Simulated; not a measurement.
# Honeycomb GeSe monolayer in a perpendicular field

Wanted: the out-of-plane response of the honeycomb GeSe monolayer. A positive field points along +c.

Program: an electronic-structure code. Level of theory: plane-wave DFT, PBE-D3(BJ), built-in PAW. Results are calculated unless marked as measured.

## (1) The starting structure

The cell holds 2 atoms: 1 Se and 1 Ge. Its edges and angles: a = 3.670 Å, b = 3.670 Å, c = 33.950 Å, α = 90.0°, β = 90.0°, γ = 120.0°. Vacuum lies along c.

## (2) Relaxing the slab

The starting cell is a guess, so the in-plane lattice and the atoms are relaxed first, with the slab cut off from its images along the normal.

Contents of input.yaml:

```yaml
crystal:
  lattice:
    - [3.67, 0.0, 0.0]
    - [-1.835, 3.1783132319, 0.0]
    - [0.0, 0.0, 33.9500000013]
  atoms:
    - { symbol: Se, position: [0.6666666667, 0.3333333333, 0.4786450663] }
    - { symbol: Ge, position: [0.3333333333, 0.6666666667, 0.5213549337] }
  periodic: [true, true, false]
kpoints:
  mp_grid: { grid: [12, 12, 1] }
hamiltonian:
  xc: pbe
  dispersion: d3bj
scf:
  occupations: { method: fermi_dirac, width: 0.05 }
  convergence: { dr2_threshold: 1.0e-09 }
relax:
  f_tol: 0.004
  max_steps: 90
  cell: {}
output:
  write_potential: true
  write_density: true
  volumetric_format: npy
```

Started as:

```sh
$ dft run input.yaml --threads 2 --pin off --max-ram 3072MiB --backend cpu --events-out ev --progress --plain --runs-dir out
```

Numbers of over 12 decimals in the logs are rounded to 6 here.

Output:

```text
Warning: relax.cell: scf.convergence.dr2_threshold = 1e-9 eV is looser than the 1.52552392257e-10 eV advised for a relaxation that steers and ends on the stress (1e-10 eV for each atom of the cell: 2, times the square of relax.cell.stress_2d_tol = 0.05 N/m over 11.4 Å (the atoms' height at the walk's start and 5 Å past either face), 4.367e-2 GPa, over a crystal's default 0.05). What an SCF threshold leaves in a stress goes as its square root, and in the free energy as the threshold itself, and one threshold admits the most on a small cell: [figures from the program's tests cut] Set scf.convergence.dr2_threshold to 1.52552392257e-10 eV or tighter. [rest of the remark cut]
Engine: dft, x86_64-unknown-linux-gnu
Pseudopotentials: kind: paw
Pseudopotential: Se, paw, valence charge 16, recommended cutoff 420 eV (normal), Se.paw
Pseudopotential: Ge, paw, valence charge 14, recommended cutoff 420 eV (normal), Ge.paw
Functional definition: PBE
  parameter kappa = 0.804
  parameter beta = 0.066725
  exchange = pbe_x(kappa = kappa, mu = beta*pi^2/3)
  correlation = pbe_c(beta = beta)
Crystal: 2 atoms, lattice volume = 396.007 Å³
Basis set: ecut = 420 eV, 7709 PW (Γ), exchange–correlation on 50×50×480 points (8 copies of the dense FFT grid, shifted against one another)
Bands: 19, of which v1, the nominal top of the filled ones, is band 15 counted from 1 (14 counted from 0)
Symmetry: 6 space group operations
Space group: P3m1 (ITA 156), of the structure as read, at distance tolerance 7.3e-5 Å
k-points: 19 of 144 (time reversal used)
Non-local potential: Se, projectors of the file, l = 0: 2, l = 1: 2, l = 2: 3, l = 3: 1
Non-local potential: Ge, projectors of the file, l = 0: 2, l = 1: 2, l = 2: 3, l = 3: 1
PAW form: soft (Blöchl's): semilocal exchange-correlation on the pseudo side does not see the compensation charge
PAW one-centre angular grid: Se, 590 points (default); XC on 64 Gauss nodes
PAW one-centre angular grid: Ge, 590 points (default); XC on 64 Gauss nodes
Initial density: superposition of atomic densities (neutral atoms: chi_scale 0, normalization atom), corrected by the library's trained network
Initial wavefunctions: pseudopotential atomic-orbital guess
Functional: x = pbe(κ = 0.804, μ = 0.219515), c = pbe(β = 0.066725)
SCF iter   1: F=—  HF=-9764.815586 eV  |F-HF|=—  |Δ(HF+E_count)|=         —  Δρ=7.15e-4  dr2=8.06e-3  ethr=1.77e-3  ⟨swp⟩=10.1  Hψ=2349  notcnv=0
preconditioner: auto → Resta (q_TF=auto, 1.775 Å⁻¹)  ε∞=1.4  [insulator: Δε(μ)=2.321 eV  Ē_g=9.432 eV  σ=0.050 eV  W_gap=1.00  n_scr=18 (ndim 8)  ℏωp=5.9 eV  f_vac=0.832  D(μ)=0.00/eV (n_scr^D=0)  ε∞_Penn≈1.4  vacuum switching on, ρ_ref=6.5e-3 e/Å³]
SCF iter   2: F=—  HF=-9764.816101 eV  |F-HF|=—  |Δ(HF+E_count)|=   5.16e-4  Δρ=8.09e-4  dr2=1.55e-2  ethr=2.69e-5  ⟨swp⟩=3.9  Hψ=935  notcnv=0
SCF iter   3: F=—  HF=-9764.814859 eV  |F-HF|=—  |Δ(HF+E_count)|=   1.24e-3  Δρ=3.62e-4  dr2=3.42e-3  ethr=2.69e-5  ⟨swp⟩=2.7  Hψ=527  notcnv=0
SCF iter   4: F=—  HF=-9764.814813 eV  |F-HF|=—  |Δ(HF+E_count)|=   4.67e-5  Δρ=1.37e-4  dr2=3.05e-4  ethr=1.14e-5  ⟨swp⟩=1.8  Hψ=433  notcnv=0
SCF iter   5: F=—  HF=-9764.814889 eV  |F-HF|=—  |Δ(HF+E_count)|=   7.66e-5  Δρ=4.13e-5  dr2=1.26e-5  ethr=1.02e-6  ⟨swp⟩=2.3  Hψ=500  notcnv=0
SCF iter   6: F=—  HF=-9764.814917 eV  |F-HF|=—  |Δ(HF+E_count)|=   2.81e-5  Δρ=8.84e-6  dr2=3.90e-7  ethr=4.19e-8  ⟨swp⟩=2.8  Hψ=658  notcnv=0
SCF iter   7: F=—  HF=-9764.814930 eV  |F-HF|=—  |Δ(HF+E_count)|=   1.24e-5  Δρ=1.66e-6  dr2=1.80e-8  ethr=1.30e-9  ⟨swp⟩=3.0  Hψ=549  notcnv=0
SCF iter   8: F=—  HF=-9764.814930 eV  |F-HF|=—  |Δ(HF+E_count)|=   6.10e-8  Δρ=5.50e-7  dr2=1.01e-9  ethr=6.00e-11  ⟨swp⟩=3.0  Hψ=615  notcnv=0
SCF iter   9: F=-9764.814930 eV  HF=-9764.814930 eV  |F-HF|=2.00e-10  |Δ(HF+E_count)|=   2.82e-9  Δρ=2.04e-7  dr2=1.51e-10  ethr=3.33e-12  ⟨swp⟩=10.0  Hψ=2186  notcnv=0
SCF 1 converged in 9 iterations: F = -9764.814930 eV  dr2 = 1.51e-10
  greatest PAW one-centre occupation: 1.000 electrons in one spin orbital (limit 2), on the Se atom at site 0 (counted from 0), in its partial waves of l = 2
relax step   1: F+E_penalty+E_count = -9764.81492980 eV  Δ(F+E_penalty+E_count) = +0.000e0 eV  max|allowed force component| = 8.657e-2 eV/Å  Δτ_max = 0.0000 Å  P = -0.563 N/m  Ω = 396.007 Å³  fix = [c, alpha, beta]  reactions: c -0.000 N/m  (9 SCF iters, accepted)
Crystal: 2 atoms, lattice volume = 392.002 Å³
Basis set: ecut = 420 eV, 7565 PW (Γ), exchange–correlation on 50×50×480 points (8 copies of the dense FFT grid, shifted against one another)
Initial density: handed on by an earlier stage of this run
Initial wavefunctions: those handed on with the density
iter 1 solved again at ethr=4.07e-6 eV; its pass at ethr=3.10e-3 eV (dr2=1.22e-3 eV) is discarded
SCF iter   1: F=—  HF=-9764.818268 eV  |F-HF|=—  |Δ(HF+E_count)|=         —  Δρ=1.91e-4  dr2=1.10e-3  ethr=4.07e-6  ⟨swp⟩=3.6  Hψ=2315  notcnv=0
preconditioner: auto → Resta (q_TF=auto, 1.778 Å⁻¹)  ε∞=1.4  [insulator: Δε(μ)=2.323 eV  Ē_g=9.518 eV  σ=0.050 eV  W_gap=1.00  n_scr=18 (ndim 8)  ℏωp=5.9 eV  f_vac=0.832  D(μ)=0.00/eV (n_scr^D=0)  ε∞_Penn≈1.4  vacuum switching on, ρ_ref=6.6e-3 e/Å³]
SCF iter   2: F=—  HF=-9764.818568 eV  |F-HF|=—  |Δ(HF+E_count)|=   3.00e-4  Δρ=3.21e-4  dr2=3.47e-3  ethr=3.68e-6  ⟨swp⟩=2.3  Hψ=488  notcnv=0  recentre
SCF iter   3: F=—  HF=-9764.818138 eV  |F-HF|=—  |Δ(HF+E_count)|=   4.30e-4  Δρ=8.28e-5  dr2=6.38e-5  ethr=3.68e-6  ⟨swp⟩=2.1  Hψ=418  notcnv=0
SCF iter   4: F=—  HF=-9764.818150 eV  |F-HF|=—  |Δ(HF+E_count)|=   1.19e-5  Δρ=1.49e-5  dr2=8.79e-7  ethr=2.13e-7  ⟨swp⟩=2.6  Hψ=455  notcnv=0
SCF iter   5: F=—  HF=-9764.818162 eV  |F-HF|=—  |Δ(HF+E_count)|=   1.24e-5  Δρ=7.02e-6  dr2=1.31e-7  ethr=2.93e-9  ⟨swp⟩=3.3  Hψ=675  notcnv=0
SCF iter   6: F=—  HF=-9764.818163 eV  |F-HF|=—  |Δ(HF+E_count)|=   7.20e-8  Δρ=1.38e-6  dr2=1.12e-8  ethr=4.37e-10  ⟨swp⟩=2.6  Hψ=678  notcnv=0
SCF iter   7: F=-9764.818163 eV  HF=-9764.818163 eV  |F-HF|=1.25e-9  |Δ(HF+E_count)|=  1.44e-10  Δρ=4.08e-7  dr2=5.07e-10  ethr=3.33e-12  ⟨swp⟩=9.9  Hψ=2791  notcnv=0
SCF 2 converged in 7 iterations: F = -9764.818163 eV  dr2 = 5.07e-10
relax step   2: F+E_penalty+E_count = -9764.81816252 eV  Δ(F+E_penalty+E_count) = -3.233e-3 eV  max|allowed force component| = 3.430e-2 eV/Å  Δτ_max = 0.0028 Å  P = -0.255 N/m  Ω = 392.002 Å³  energy of the carried Pulay correction = +5.679e-5 eV  fix = [c, alpha, beta]  reactions: c -0.000 N/m  (7 SCF iters, accepted)
Crystal: 2 atoms, lattice volume = 385.182 Å³
Basis set: ecut = 420 eV, 7421 PW (Γ), exchange–correlation on 50×50×480 points (8 copies of the dense FFT grid, shifted against one another)
iter 1 solved again at ethr=1.65e-6 eV; its pass at ethr=3.10e-3 eV (dr2=4.95e-4 eV) is discarded
SCF iter   1: F=—  HF=-9764.819509 eV  |F-HF|=—  |Δ(HF+E_count)|=         —  Δρ=2.95e-4  dr2=5.87e-4  ethr=1.65e-6  ⟨swp⟩=3.3  Hψ=2437  notcnv=0
preconditioner: auto → Resta (q_TF=auto, 1.783 Å⁻¹)  ε∞=1.4  [insulator: Δε(μ)=2.253 eV  Ē_g=9.564 eV  σ=0.050 eV  W_gap=1.00  n_scr=18 (ndim 8)  ℏωp=6.0 eV  f_vac=0.831  D(μ)=0.00/eV (n_scr^D=0)  ε∞_Penn≈1.4  vacuum switching on, ρ_ref=6.6e-3 e/Å³]
SCF iter   2: F=—  HF=-9764.819325 eV  |F-HF|=—  |Δ(HF+E_count)|=   1.85e-4  Δρ=1.37e-4  dr2=6.35e-5  ethr=1.65e-6  ⟨swp⟩=2.1  Hψ=460  notcnv=0
SCF iter   3: F=—  HF=-9764.819345 eV  |F-HF|=—  |Δ(HF+E_count)|=   2.00e-5  Δρ=7.30e-5  dr2=1.08e-4  ethr=2.12e-7  ⟨swp⟩=2.9  Hψ=546  notcnv=0
SCF iter   4: F=—  HF=-9764.819337 eV  |F-HF|=—  |Δ(HF+E_count)|=   7.37e-6  Δρ=4.34e-5  dr2=4.16e-5  ethr=2.12e-7  ⟨swp⟩=2.1  Hψ=423  notcnv=0
SCF iter   5: F=—  HF=-9764.819335 eV  |F-HF|=—  |Δ(HF+E_count)|=   2.09e-6  Δρ=1.66e-5  dr2=5.84e-6  ethr=1.39e-7  ⟨swp⟩=1.5  Hψ=385  notcnv=0
SCF iter   6: F=—  HF=-9764.819332 eV  |F-HF|=—  |Δ(HF+E_count)|=   3.34e-6  Δρ=3.40e-6  dr2=1.76e-7  ethr=1.95e-8  ⟨swp⟩=2.1  Hψ=430  notcnv=0
SCF iter   7: F=—  HF=-9764.819345 eV  |F-HF|=—  |Δ(HF+E_count)|=   1.34e-5  Δρ=6.81e-7  dr2=4.11e-9  ethr=5.88e-10  ⟨swp⟩=2.4  Hψ=471  notcnv=0
SCF iter   8: F=-9764.819345 eV  HF=-9764.819345 eV  |F-HF|=2.26e-10  |Δ(HF+E_count)|=   4.59e-9  Δρ=1.21e-7  dr2=3.52e-11  ethr=3.33e-12  ⟨swp⟩=10.8  Hψ=2261  notcnv=0
SCF 3 converged in 8 iterations: F = -9764.819345 eV  dr2 = 3.52e-11
relax step   3: F+E_penalty+E_count = -9764.81934537 eV  Δ(F+E_penalty+E_count) = -1.183e-3 eV  max|allowed force component| = 5.141e-2 eV/Å  Δτ_max = 0.0093 Å  P = +0.064 N/m  Ω = 385.182 Å³  energy of the carried Pulay correction = +1.549e-4 eV  fix = [c, alpha, beta]  reactions: c +0.000 N/m  (8 SCF iters, accepted)
[...]
relax step   4: F+E_penalty+E_count = -9764.81961795 eV  Δ(F+E_penalty+E_count) = -2.726e-4 eV  max|allowed force component| = 3.661e-3 eV/Å  Δτ_max = 0.0040 Å  P = +0.001 N/m  Ω = 387.004 Å³  energy of the carried Pulay correction = +1.285e-4 eV  fix = [c, alpha, beta]  reactions: c +0.000 N/m  (7 SCF iters, accepted)
Initial wavefunctions: pseudopotential atomic-orbital guess (no wavefunctions were taken with the density)
iter 1 solved again at ethr=2.69e-7 eV; its pass at ethr=3.10e-3 eV (dr2=8.07e-5 eV) is discarded
SCF iter   1: F=—  HF=-9764.819465 eV  |F-HF|=—  |Δ(HF+E_count)|=         —  Δρ=5.02e-6  dr2=3.07e-8  ethr=2.69e-7  ⟨swp⟩=5.1  Hψ=3614  notcnv=0
eigensolver tolerance schedule: the retry pair's looser diagonalisation over-reported the residual by 2628.69 of it (diagonalisation noise at 0.30 of the residual, at the tolerance the schedule requests for it); recorded, not acted on — ethr = c·dr2/N_el stays at c = 1.0e-1
preconditioner: auto → Resta (q_TF=auto, 1.782 Å⁻¹)  ε∞=1.4  [insulator: Δε(μ)=2.288 eV  Ē_g=9.559 eV  σ=0.050 eV  W_gap=1.00  n_scr=18 (ndim 8)  ℏωp=6.0 eV  f_vac=0.832  D(μ)=0.00/eV (n_scr^D=0)  ε∞_Penn≈1.4  vacuum switching on, ρ_ref=6.6e-3 e/Å³]
SCF iter   2: F=—  HF=-9764.819489 eV  |F-HF|=—  |Δ(HF+E_count)|=   2.39e-5  Δρ=3.14e-6  dr2=2.94e-8  ethr=1.02e-10  ⟨swp⟩=4.1  Hψ=918  notcnv=0
SCF iter   3: F=—  HF=-9764.819489 eV  |F-HF|=—  |Δ(HF+E_count)|=   2.74e-8  Δρ=2.27e-6  dr2=1.46e-7  ethr=9.81e-11  ⟨swp⟩=2.5  Hψ=477  notcnv=0  recentre
SCF iter   4: F=—  HF=-9764.819489 eV  |F-HF|=—  |Δ(HF+E_count)|=   1.65e-8  Δρ=9.47e-7  dr2=5.13e-9  ethr=9.81e-11  ⟨swp⟩=2.5  Hψ=437  notcnv=0
SCF iter   5: F=-9764.819489 eV  HF=-9764.819489 eV  |F-HF|=2.53e-10  |Δ(HF+E_count)|=  3.57e-10  Δρ=1.80e-7  dr2=4.63e-11  ethr=3.33e-12  ⟨swp⟩=12.6  Hψ=2671  notcnv=0
SCF 5 converged in 5 iterations: F = -9764.819489 eV  dr2 = 4.63e-11
relax step   5: F+E_penalty+E_count = -9764.81948925 eV  Δ(F+E_penalty+E_count) = +1.287e-4 eV  max|allowed force component| = 3.714e-3 eV/Å  Δτ_max = 0.0000 Å  P = +0.002 N/m  Ω = 387.004 Å³  fix = [c, alpha, beta]  reactions: c +0.000 N/m  stress off target by 1.74e-3 N/m on what of the cell is left free  SCF on the basis re-selected at this cell (its energy is not comparable with the rows above)  (5 SCF iters)
basis re-selected at this cell: Δ(F+E_penalty+E_count) = +1.287e-4 eV, ΔP = +0.000 N/m vs the last step (what re-selecting the basis moved, of the pressure what is left beyond the Pulay correction that the steps carried, after the strain that the cell walked since its last selection, with what the two solves' SCF thresholds leave and, on support functions, any second-order correction that the steps lacked; it is no m [...]
SCF converged after 5 iterations
Free energy (F): -9764.819489 eV
Harris-Foulkes:  -9764.819489 eV  (|F-HF|=2.53e-10)
Internal energy: -9764.819489 eV  (E = F + TS)
E sigma→0 (E₀):  -9764.819489 eV
Fermi energy:    -4.655125 eV
--- Per-component energies (eV) ---
  E_band       = -925.003863
  E_kinetic    = 227.367418
  E_local      = -58322.718658  (includes V_loc(G=0)·N_el)
  E_nonlocal   = -180.719073
  E_hartree    = 28799.392577
  E_xc         = -178.918355
  E_vxc        = -161.325786  (∫ρ·V_xc dr)
  E_paw        = -3927.024151  (= ΣΔE_a)
  E_vpaw       = -86.392943  (= ΣTr[D̂ρ^β])
  E_aug_tail   = -0.000261  (compensation charges beyond the density's cutoff)
  E_ewald      = 23818.186618
  E_disp       = -0.385605  (pairwise vdW)
  E_smearing   = -0.000000  (= −TS)
  E_closure    = 0.000000  (closes the sum)
  Σ components = -9764.819489   (vs F -9764.819489, Δ=0.00e0)
--- Forces (eV/Å), atoms counted from 1 ---
  atom   1  Se     0.00000000     0.00000000    -0.00371439
  atom   2  Ge     0.00000000    -0.00000000     0.00371456
  max |Σ_I F_I| component: 1.73e-7 eV/Å
--- 2D stress c σ (N/m, compression-positive) ---
        0.001741      -0.000000      -0.000000
       -0.000000       0.001741       0.000000
       -0.000000       0.000000       0.000000
  P = ½ c Tr σ = 0.0017 N/m
--- Band table (eV; the first three rows and the last of 19) ---
  k-point 0: bands = [... 11 lower, -12.2076, -6.1318, -5.8061, -5.8061, -3.1501, -1.0821, -1.0821, -0.5285]
  k-point 1: bands = [... 11 lower, -12.1806, -6.5220, -6.0057, -5.9448, -2.7131, -1.3360 (-1.3360°), -0.9587, -0.3964]
  k-point 2: bands = [... 11 lower, -12.1346, -7.6026, -6.2791, -5.9334, -2.7307, -1.2327 (-1.2327°), -0.7191, -0.0405]
  k-point 18: bands = [... 11 lower, -13.0056, -9.5080, -7.8963, -6.7413, -3.3129, -1.2210, -0.4764, 2.7819]
  ° read free of the cell's end (the report's vacuum.weakly_bound_levels)
--- Relaxed structure (4 steps of the walk, 4 accepted, 1 SCFs on fresh bases) ---
  F+E_penalty+E_count = -9764.81948925 eV   max|allowed force component| = 3.714e-3 eV/Å   (the final SCF, on the basis selected at the relaxed cell)
  cell:  # Å, volume = 387.0040 Å³
    - [3.628044, -3.1053774700339825e-18, 0]
    - [-1.814022, 3.141978, 0]
    - [0, 0, 33.9500000013]
  atoms:
    - { symbol: Se, position: [0.666667, 0.333333, 0.478572] }
    - { symbol: Ge, position: [0.333333, 0.666667, 0.521428] }
```

It took 20 s on 2 threads of Intel Xeon Platinum 8559C (Emerald Rapids), shared host; peak memory 0.66 GiB; 37 s of CPU time.

Relaxation path:

| step | energy less that of the first step (eV) | largest force component (eV/Å) | volume (Å³) |
| --- | --- | --- | --- |
| 1 | 0.0000 | 0.0866 | 396.01 |
| 2 | -0.0032 | 0.0343 | 392.00 |
| 3 | -0.0044 | 0.0514 | 385.18 |
| 4 | -0.0047 | 0.0037 | 387.00 |
| 5* | -0.0046 | 0.0037 | 387.00 |

Relaxation steps marked * repeat the geometry before them on a plane-wave basis chosen anew for their cell, so energy and pressure can jump there.

The run keeps the 6 symmetry operations that it works with, so distortions that break them were not tested.

| cell as run | before | after | change |
| --- | --- | --- | --- |
| a (Å) | 3.670 | 3.628 | -1.1 % |
| b (Å) | 3.670 | 3.628 | -1.1 % |

The relaxed structure:

```xyz
2
Lattice="3.6280 0.0000 0.0000 -1.8140 3.1420 0.0000 0.0000 0.0000 33.9500" Properties=species:S:1:pos:R:3
Se    1.8140    1.0473   16.2475
Ge    0.0000    2.0947   17.7025
```

Numbers from this step:

- gap on the k-mesh: 2.288 eV

The lattice constant a goes from 3.670 to 3.628 Å.

[end of part 1 of 2]

[Logs are printed without paths, hosts, clocks, repeated set-up lines and the standing remarks that a program may print on its own settings, such as how far it seeks lower states.]

[Hosts, paths, dates, database ids (printed as entryN), source tags and the programs' standing remarks are cut or masked in the printed files.]

[Maps of the electrostatic potential energy from the program leave out the sawtooth potential of an applied field or a dipole correction, so their vacuum need not be flat; planar profiles and work functions include it.]
